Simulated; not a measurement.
Records of electronic-structure calculations.

```json
{"subject": "Stack of 1T-HgClBr under 1T-NiS2, shifted by two thirds of the diagonal in a perpendicular field", "lattice_ang": [[3.5364, 0.0, 0.0], [-1.7682, 3.0627, -0.0], [0.0, 0.0, 27.1638]], "atoms": [["Br", 0.6667, 0.3333, 0.3313], ["Hg", 1.0, 0.0, 0.4009], ["Cl", 0.3333, 0.6667, 0.4644], ["S", 0.3333, 0.6667, 0.5891], ["Ni", 0.6667, 0.3333, 0.6288], ["S", 0.0, 0.0, 0.6687]], "method": "plane-wave DFT, PBE-D3(BJ), built-in PAW (and 1 further level or step)", "program": "unnamed code", "settings_of_one_run": "cutoff 420 eV, 18×18×1 k-mesh, smearing width 0.02585 eV, 2 layers, PAW set soft 2", "cost": "9 runs, 2.7 min in all on 4 threads of Intel Xeon 6975P-C (Granite Rapids), shared host (the runs of this entry)", "notes": "This run has no spin polarisation, although Ni can carry a moment. The program’s warnings: xc potential rough in thin density. Semilocal functionals give gaps that are too small, and excitons are not included. The main runs have no spin polarisation; a magnetic state could lie lower and would change these results. Spin-orbit coupling is left out, which matters for the bands of elements this heavy.", "results": {"gap_without_field": "0.337 eV", "ionisation_energy_upper_face": "5.79 eV", "electron_affinity_upper_face": "5.45 eV", "step_between_the_vacuum_levels": "0.391 eV", "equivalent_conductor_thickness_atoms_held": "10.1 Å"}}
```

[Logs are printed without paths, hosts, clocks, repeated set-up lines and the standing remarks that a program may print on its own settings, such as how far it seeks lower states.]

[Hosts, paths, dates, database ids (printed as entryN), source tags and the programs' standing remarks are cut or masked in the printed files.]

[Maps of the electrostatic potential energy from the program leave out the sawtooth potential of an applied field or a dipole correction, so their vacuum need not be flat; planar profiles and work functions include it.]
